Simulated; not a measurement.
# 1T-SnS2 3 layers, AB: dipole of the cell against applied field, fitted and tested on a withheld row

System: 1T-SnS2 3 layers, AB, 6 S and 3 Sn in the cell. Cell as run: a = 3.663, b = 3.663, c = 33.491 Å, angles 90.0, 90.0, 120.0°, 9 atoms. From the study “3-layer 1T-SnS2 (AB) in a perpendicular field”.

Method: plane-wave DFT, PBE-D3(BJ), built-in PAW; response to a field along the normal, atoms held. The program's warnings: xc potential rough in thin density. Semilocal functionals give gaps that are too small, and excitons are not included. Spin-orbit coupling is left out, which matters for the bands of elements this heavy.

Results; the value marked ? is withheld:

```tsv
applied field (V/Å)	dipole of the cell (e·Å)
-0.4	-0.3745
-0.3	-0.2806
-0.2	-0.1869
-0.1	-0.0935
-0.05	-0.0468
0	?
0.05	0.0466
0.1	0.0933
0.2	0.1867
0.3	0.2803
0.4	0.3742
```

**Question.** What dipole of the cell should the row at applied field = 0 V/Å hold? Fit a suitable law to the other rows.

**Law.** In a weak field the induced dipole is proportional to the field, so the points should lie on a straight line whose intercept is the permanent dipole. In symbols, p = c0 + c1 F, with dipole of the cell in e·Å.

**Fit.** Least squares on 10 rows: the means are 5.5511e-18 for F and -1.2000e-4 for the value; the sums about the means are Sxx = 0.605 and Sxy = 0.56582. So c1 = Sxy/Sxx = 0.93524 and c0 = -1.2000e-4 − c1 × 5.5511e-18 = -1.2000e-4.

```tsv
applied field (V/Å)	computed	fit	computed − fit
-0.4	-0.3745	-0.37422	-0.00028
-0.3	-0.2806	-0.28069	0.00009
-0.2	-0.1869	-0.18717	0.00027
-0.1	-0.0935	-0.09364	0.00014
-0.05	-0.0468	-0.04688	0.00008
0.05	0.0466	0.04664	-0.00004
0.1	0.0933	0.09340	-0.00010
0.2	0.1867	0.18693	-0.00023
0.3	0.2803	0.28045	-0.00015
0.4	0.3742	0.37398	0.00022
```

The slope, 0.935 e Å²/V, is the response of the cell; times 14.40 eV Å it is a polarisability volume α of 13.5 Å³. Over the cell's area of 11.62 Å², 4πα/A = 14.6 Å, which in a slab model is d (1 − 1/ε).

**Prediction.** At applied field = 0 V/Å the law predicts -0.00012 e·Å. The computed value is -0.0001 e·Å, within one unit of its last digit of the prediction. The row lies between fitted rows, so this is an interpolation. The miss is of the size of the rounding of the printed values.

Measured cost of this study's runs, whether or not they are used above (PBE-D3(BJ), SnS2, 9 atoms, k-mesh 18×18×1, cutoff 420 eV), all on 4 threads of Arm Neoverse V1, shared host:

| run | runs | wall time |
| --- | --- | --- |
| SCF, bands and DOS | 1 | 41 s |
| SCF and bands | 10 | 40 to 46 s each |

[Logs are printed without paths, hosts, clocks, repeated set-up lines and the standing remarks that a program may print on its own settings, such as how far it seeks lower states.]

[Hosts, paths, dates, database ids (printed as entryN), source tags and the programs' standing remarks are cut or masked in the printed files.]

[Maps of the electrostatic potential energy from the program leave out the sawtooth potential of an applied field or a dipole correction, so their vacuum need not be flat; planar profiles and work functions include it.]
